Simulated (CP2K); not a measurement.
# NEXAFS of 3-vinylpyridine from linear-response TDDFT, part 2 of 3

Where do the core excitations of 3-vinylpyridine lie (C K edge), and which settings decide that?

CP2K 2026.2; core excitations of 3-vinylpyridine by linear-response TDDFT with core-valence separation.

So far. Step 2 (Relaxing the start structure): The optimisation converged. Bond lengths (Å): C1–C2 1.344, C2–C3 1.467, C3–C4 1.406, C3–C8 1.410, C4–C5 1.391, C5–C6 1.400, C6–N7 1.344, N7–C8 1.341, C–H 1.089 to 1.095.

**3. C K edge, PBEh(45%), aug-cc-pVDZ (continued)**

Level of this step: core excitations by linear-response TDDFT with core-valence separation, all-electron GAPW, PBEh(45%) (CP2K).

247 basis functions. The leading line of an atom is its first one with 35 % of the strongest within 2.5 eV of its lowest line over the strength cut. The first lines with a strength over 0.0015, states within 0.01 eV together:

```
                     atom  energy (eV)  states  strength, one atom
 C1 (bonded to C and 2 H)       280.57       1              0.0473
                                284.19       1              0.0055
                                284.58       1              0.0168
                                285.23       1              0.0028
                                285.72       1              0.0054
                                285.79       1              0.0043
                                286.20       1              0.0021
 C2 (bonded to 2 C and H)       281.04       1              0.0440
                                284.53       1              0.0125
                                284.56       1              0.0135
                                286.18       2              0.0041
                                286.30       1              0.0019
                                287.10       1              0.0052
                                287.14       1              0.0032
       C3 (bonded to 3 C)       281.47       1              0.0414
                                283.15       1              0.0018
                                284.77       1              0.0129
                                287.08       1              0.0019
                                287.75       1              0.0084
                                287.88       1              0.0018
                                288.13       1              0.0108
 C4 (bonded to 2 C and H)       280.92       1              0.0522
                                284.69       1              0.0116
                                285.77       1              0.0030
                                286.37       2              0.0036
                                287.03       1              0.0028
                                287.20       1              0.0063
                                287.51       1              0.0055
 C5 (bonded to 2 C and H)       281.43       1              0.0504
                                284.34       1              0.0120
                                285.66       1              0.0049
                                286.11       2              0.0034
                                286.99       1              0.0027
                                287.11       1              0.0040
                                287.93       1              0.0019
C6 (bonded to C, N and H)       281.54       1              0.0535
                                285.23       1              0.0110
                                286.17       1              0.0029
                                286.27       1              0.0054
                                286.79       1              0.0017
                                286.83       1              0.0020
                                287.81       1              0.0026
```

On this uncorrected scale the thresholds (GW2X ionisation energy less its shift, from the run below) lie at C1 286.2, C2 286.5, C3 286.7, C4 286.7, C5 286.4 and C6 287.1 eV; lines above them are discretised continuum.

Broadened with Gaussians of full width 0.5 eV, alike atoms added (oscillator strength per eV; rows of zeros left out):

```
E (eV)    sum     C1     C2     C3
280.00  0.002  0.002  0.000  0.000
280.25  0.029  0.028  0.000  0.000
280.50  0.100  0.083  0.003  0.000
280.75  0.167  0.063  0.033  0.000
281.00  0.209  0.012  0.081  0.007
281.25  0.234  0.001  0.050  0.045
281.50  0.274  0.000  0.008  0.076
281.75  0.124  0.000  0.000  0.033
282.00  0.016  0.000  0.000  0.004
282.25  0.001  0.000  0.000  0.000
282.50  0.002  0.000  0.000  0.000
282.75  0.002  0.000  0.000  0.001
283.00  0.003  0.000  0.000  0.003
283.25  0.004  0.000  0.000  0.003
283.50  0.003  0.000  0.000  0.001
283.75  0.005  0.001  0.000  0.000
284.00  0.019  0.008  0.003  0.000
284.25  0.066  0.021  0.021  0.001
284.50  0.124  0.034  0.048  0.011
284.75  0.105  0.024  0.031  0.024
285.00  0.048  0.008  0.006  0.014
285.25  0.038  0.009  0.003  0.002
285.50  0.039  0.013  0.002  0.000
285.75  0.045  0.020  0.002  0.000
286.00  0.046  0.014  0.007  0.001
286.25  0.054  0.010  0.011  0.003
286.50  0.043  0.012  0.006  0.004
286.75  0.050  0.019  0.007  0.003
287.00  0.077  0.022  0.016  0.005
287.25  0.067  0.010  0.017  0.007
287.50  0.054  0.004  0.011  0.012
287.75  0.071  0.003  0.011  0.025
288.00  0.080  0.007  0.007  0.033
288.25  0.079  0.010  0.012  0.029
288.50  0.080  0.007  0.019  0.022
288.75  0.079  0.004  0.014  0.022
289.00  0.071  0.002  0.011  0.016
```

**4. GW2X correction, C K edge**

Changed: GW2X switched on. The orbitals of the earlier run with this functional and basis are copied in, so most of the SCF is skipped.

run.inp

```
&GLOBAL
  PROJECT mol
  RUN_TYPE ENERGY
  PRINT_LEVEL LOW
  PREFERRED_DIAG_LIBRARY SCALAPACK
&END GLOBAL
&FORCE_EVAL
  &DFT
    BASIS_SET_FILE_NAME EMSL_BASIS_SETS
    POTENTIAL_FILE_NAME POTENTIAL
    AUTO_BASIS RI_XAS MEDIUM
    CHARGE 0
    &MGRID
      CUTOFF 300
      REL_CUTOFF 50
      NGRIDS 5
    &END MGRID
    &QS
      METHOD GAPW
    &END QS
    &POISSON
      PERIODIC NONE
      PSOLVER WAVELET
    &END POISSON
    &SCF
      SCF_GUESS RESTART
      EPS_SCF 1.0E-07
      MAX_SCF 60
    &END SCF
    &XC
      &XC_FUNCTIONAL
        &HYB_GGA_XC_PBEH
          _BETA 0.45
        &END HYB_GGA_XC_PBEH
      &END XC_FUNCTIONAL
      &HF
        FRACTION 0.45
        &MEMORY
          MAX_MEMORY 4800
        &END MEMORY
      &END HF
    &END XC
    &XAS_TDP
      &DONOR_STATES
        DEFINE_EXCITED BY_INDEX
        ATOM_LIST 1 2 3 4 5 6
        STATE_TYPES 1s 1s 1s 1s 1s 1s
        N_SEARCH 8
        LOCALIZE
      &END DONOR_STATES
      TAMM_DANCOFF T
      N_EXCITED 30
      GRID C 150 200
      &KERNEL
        RI_REGION 3
        &XC_FUNCTIONAL
          &HYB_GGA_XC_PBEH
            _BETA 0.45
          &END HYB_GGA_XC_PBEH
        &END XC_FUNCTIONAL
        &EXACT_EXCHANGE
          FRACTION 0.45
        &END EXACT_EXCHANGE
      &END KERNEL
      &GW2X
      &END GW2X
    &END XAS_TDP
    &LOCALIZE
    &END LOCALIZE
  &END DFT
  &SUBSYS
    &CELL
      ABC 16 16 16
      PERIODIC NONE
    &END CELL
    &TOPOLOGY
      &CENTER_COORDINATES
      &END CENTER_COORDINATES
    &END TOPOLOGY
    &COORD
      C    -2.535061   -0.839270   -0.454892
      C    -1.772890    0.220583   -0.136802
      C    -0.314888    0.252939    0.021633
      C     0.526124   -0.864623   -0.125241
      C     1.897368   -0.713879    0.054065
      C     2.404470    0.551390    0.372710
      N     1.631585    1.641335    0.517486
      C     0.312177    1.473622    0.343871
      H    -3.615605   -0.737412   -0.545360
      H    -2.122969   -1.832484   -0.635919
      H    -2.268857    1.181850    0.026040
      H     0.111631   -1.841325   -0.375304
      H     2.572353   -1.563014   -0.050317
      H     3.476898    0.699328    0.519912
      H    -0.302338    2.370960    0.468117
    &END COORD
    &KIND C
      BASIS_SET aug-cc-pVDZ
      POTENTIAL ALL
    &END KIND
    &KIND N
      BASIS_SET aug-cc-pVDZ
      POTENTIAL ALL
    &END KIND
    &KIND H
      BASIS_SET aug-cc-pVDZ
      POTENTIAL ALL
    &END KIND
  &END SUBSYS
&END FORCE_EVAL
```

Started as:

```
> OMP_NUM_THREADS=2 cp2k.psmp -i run.inp -o run.out
```

Numbers of over 12 decimals in the logs are rounded to 6 here.

The program printed:

```text
 [... SCF ...]
 Total energy:                                              -325.360624
 [...]
  # Start of calculations for donor state of type 1s for atom   4 of kind C
    The following localized MO(s) have been associated with the donor state(s)
    based on the overlap with the components of a minimal STO basis:
                                             Spin   MO index     overlap(sum)
                                                1          4          0.96920
    The next best overlap for spin 1 is 0.00000 for MO with index    1
    Mulliken population analysis retricted to the associated MO(s) yields:
                                                  Spin  MO index     charge
                                                     1         4      0.967
    - GW2X correction for donor MO with spin  1 and MO index    4:
                             iteration                convergence (eV)
                                     1                       11.013988
                                     2                        2.204421
                                     3                        0.033137
                                     4                        0.000007
      Final GW2X shift for this donor MO (eV):   5.854070
    Calculations done:
    First singlet XAS excitation energy (eV):                286.778296
    Ionization potentials for XPS (GW2X):                    292.564784
  # Start of calculations for donor state of type 1s for atom   6 of kind C
    The following localized MO(s) have been associated with the donor state(s)
    based on the overlap with the components of a minimal STO basis:
                                             Spin   MO index     overlap(sum)
                                                1          2          0.98458
    The next best overlap for spin 1 is 0.00000 for MO with index    1
    Mulliken population analysis retricted to the associated MO(s) yields:
                                                  Spin  MO index     charge
                                                     1         2      0.984
    - GW2X correction for donor MO with spin  1 and MO index    2:
                             iteration                convergence (eV)
[...]
Final GW2X shift for this donor MO (eV):   5.675381
    Calculations done:
    First singlet XAS excitation energy (eV):                287.212565
    Ionization potentials for XPS (GW2X):                    292.765764
  # Computing the RI 3-center Exchange integrals for batch    2(/   3) of 2 atoms of kind: C
  # Start of calculations for donor state of type 1s for atom   3 of kind C
    The following localized MO(s) have been associated with the donor state(s)
    based on the overlap with the components of a minimal STO basis:
                                             Spin   MO index     overlap(sum)
[...]
The following localized MO(s) have been associated with the donor state(s)
    based on the overlap with the components of a minimal STO basis:
                                             Spin   MO index     overlap(sum)
[...]
The next best overlap for spin 1 is 0.00000 for MO with index    1
    Mulliken population analysis retricted to the associated MO(s) yields:
                                                  Spin  MO index     charge
[...]
- GW2X correction for donor MO with spin  1 and MO index    7:
                             iteration                convergence (eV)
[...]
Final GW2X shift for this donor MO (eV):   5.871453
    Calculations done:
    First singlet XAS excitation energy (eV):                287.296506
    Ionization potentials for XPS (GW2X):                    292.295128
  # Computing the RI 3-center Exchange integrals for batch    3(/   3) of 2 atoms of kind: C
  # Start of calculations for donor state of type 1s for atom   1 of kind C
    The following localized MO(s) have been associated with the donor state(s)
    based on the overlap with the components of a minimal STO basis:
                                             Spin   MO index     overlap(sum)
[...]
The next best overlap for spin 1 is 0.00000 for MO with index    1
    Mulliken population analysis retricted to the associated MO(s) yields:
                                                  Spin  MO index     charge
[...]
- GW2X correction for donor MO with spin  1 and MO index    8:
                             iteration                convergence (eV)
[...]
Final GW2X shift for this donor MO (eV):   5.927484
    Calculations done:
    First singlet XAS excitation energy (eV):                286.502899
    Ionization potentials for XPS (GW2X):                    292.091366
  # Start of calculations for donor state of type 1s for atom   2 of kind C
    The following localized MO(s) have been associated with the donor state(s)
    based on the overlap with the components of a minimal STO basis:
                                             Spin   MO index     overlap(sum)
                                                1          6          0.98032
    The next best overlap for spin 1 is 0.00000 for MO with index    1
    Mulliken population analysis retricted to the associated MO(s) yields:
                                                  Spin  MO index     charge
                                                     1         6      0.979
    - GW2X correction for donor MO with spin  1 and MO index    6:
                             iteration                convergence (eV)
[...]
3                        0.023602
                                     4                        0.000003
      Final GW2X shift for this donor MO (eV):   5.940733
    Calculations done:
    First singlet XAS excitation energy (eV):                286.977311
    Ionization potentials for XPS (GW2X):                    292.430120
  !===========================================================================!
  !     End of TDDFPT driven X-rays absorption spectroscopy calculations      !
  !===========================================================================!
 ENERGY| Total FORCE_EVAL ( QS ) energy [hartree]           -323.596060
```

It took 82 s on 2 threads of Arm Neoverse V1, shared host; peak memory 4.3 GiB.

The closing ENERGY line (-323.596 Ha) differs from the SCF total energy (-325.361 Ha); it is printed after the GW2X step and isn't used here.

Against PBEh(45%) in aug-cc-pVDZ, the leading lines move by +5.93 eV (C1, to 286.50), +5.94 eV (C2, to 286.98), +5.48 eV (C3, to 286.95), +5.86 eV (C4, to 286.78), +5.87 eV (C5, to 287.30) and +5.67 eV (C6, to 287.21).

```
atom  GW2X shift (eV)  core ionisation energy (eV)  leading line (eV)  term value (eV)
  C1             5.93                       292.09             286.50             5.59
  C2             5.94                       292.43             286.98             5.45
  C3             5.48                       292.15             286.95             5.20
  C4             5.85                       292.56             286.78             5.78
  C5             5.87                       292.30             287.30             5.00
  C6             5.68                       292.77             287.21             5.56
```

**5. Another functional, C K edge**

Changed: functional from PBEh(45%) to PBE0.

run.inp

```
&GLOBAL
  PROJECT mol
  RUN_TYPE ENERGY
  PRINT_LEVEL LOW
  PREFERRED_DIAG_LIBRARY SCALAPACK
&END GLOBAL
&FORCE_EVAL
  &DFT
    BASIS_SET_FILE_NAME EMSL_BASIS_SETS
    POTENTIAL_FILE_NAME POTENTIAL
    AUTO_BASIS RI_XAS MEDIUM
    CHARGE 0
    &MGRID
      CUTOFF 300
      REL_CUTOFF 50
      NGRIDS 5
    &END MGRID
    &QS
      METHOD GAPW
    &END QS
    &POISSON
      PERIODIC NONE
      PSOLVER WAVELET
    &END POISSON
    &SCF
      SCF_GUESS ATOMIC
      EPS_SCF 1.0E-07
      MAX_SCF 60
    &END SCF
    &XC
      &XC_FUNCTIONAL
        &HYB_GGA_XC_PBEH
        &END HYB_GGA_XC_PBEH
      &END XC_FUNCTIONAL
      &HF
        FRACTION 0.25
        &MEMORY
          MAX_MEMORY 4800
        &END MEMORY
      &END HF
    &END XC
    &XAS_TDP
      &DONOR_STATES
        DEFINE_EXCITED BY_INDEX
        ATOM_LIST 1 2 3 4 5 6
        STATE_TYPES 1s 1s 1s 1s 1s 1s
        N_SEARCH 8
        LOCALIZE
      &END DONOR_STATES
      TAMM_DANCOFF T
      N_EXCITED 30
      GRID C 150 200
      &KERNEL
        RI_REGION 3
        &XC_FUNCTIONAL
          &HYB_GGA_XC_PBEH
          &END HYB_GGA_XC_PBEH
        &END XC_FUNCTIONAL
        &EXACT_EXCHANGE
          FRACTION 0.25
        &END EXACT_EXCHANGE
      &END KERNEL
    &END XAS_TDP
    &LOCALIZE
    &END LOCALIZE
  &END DFT
  &SUBSYS
    &CELL
      ABC 16 16 16
      PERIODIC NONE
    &END CELL
    &TOPOLOGY
      &CENTER_COORDINATES
      &END CENTER_COORDINATES
    &END TOPOLOGY
    &COORD
      C    -2.535061   -0.839270   -0.454892
      C    -1.772890    0.220583   -0.136802
      C    -0.314888    0.252939    0.021633
      C     0.526124   -0.864623   -0.125241
      C     1.897368   -0.713879    0.054065
      C     2.404470    0.551390    0.372710
      N     1.631585    1.641335    0.517486
      C     0.312177    1.473622    0.343871
      H    -3.615605   -0.737412   -0.545360
      H    -2.122969   -1.832484   -0.635919
      H    -2.268857    1.181850    0.026040
      H     0.111631   -1.841325   -0.375304
      H     2.572353   -1.563014   -0.050317
      H     3.476898    0.699328    0.519912
      H    -0.302338    2.370960    0.468117
    &END COORD
    &KIND C
      BASIS_SET aug-cc-pVDZ
      POTENTIAL ALL
    &END KIND
    &KIND N
      BASIS_SET aug-cc-pVDZ
      POTENTIAL ALL
    &END KIND
    &KIND H
      BASIS_SET aug-cc-pVDZ
      POTENTIAL ALL
    &END KIND
  &END SUBSYS
&END FORCE_EVAL
```

The program printed:

```text
 [... SCF ...]
 Total energy:                                              -325.332237
 [...]
  # Start of calculations for donor state of type 1s for atom   4 of kind C
    The following localized MO(s) have been associated with the donor state(s)
    based on the overlap with the components of a minimal STO basis:
                                             Spin   MO index     overlap(sum)
                                                1          4          0.96251
[...]
Mulliken population analysis retricted to the associated MO(s) yields:
                                                  Spin  MO index     charge
                                                     1         6      0.974
    Calculations done:
    First singlet XAS excitation energy (eV):                275.309015
  !===========================================================================!
  !     End of TDDFPT driven X-rays absorption spectroscopy calculations      !
  !===========================================================================!
 ENERGY| Total FORCE_EVAL ( QS ) energy [hartree]           -325.332237
```

Wall time 3.5 min (2 threads); peak memory 4 GiB.

Against PBEh(45%) in aug-cc-pVDZ, the leading lines move by -5.65 eV (C1, to 274.92), -5.73 eV (C2, to 275.31), -5.91 eV (C3, to 275.56), -5.65 eV (C4, to 275.27), -5.72 eV (C5, to 275.71) and -5.66 eV (C6, to 275.88); the strength of C1's goes from 0.0473 to 0.0342. The next line of C1 over the strength cut lies 2.72 eV higher, against 3.62.

(Continued in part 3 of 3.)

[Banner, clock and machine lines of the logs are left out without a mark of their own.]

[Logs are printed without paths, hosts, clocks, repeated set-up lines and the standing remarks that a program may print on its own settings, such as how far it seeks lower states.]

[Hosts, paths, dates, database ids (printed as entryN), source tags and the programs' standing remarks are cut or masked in the printed files.]
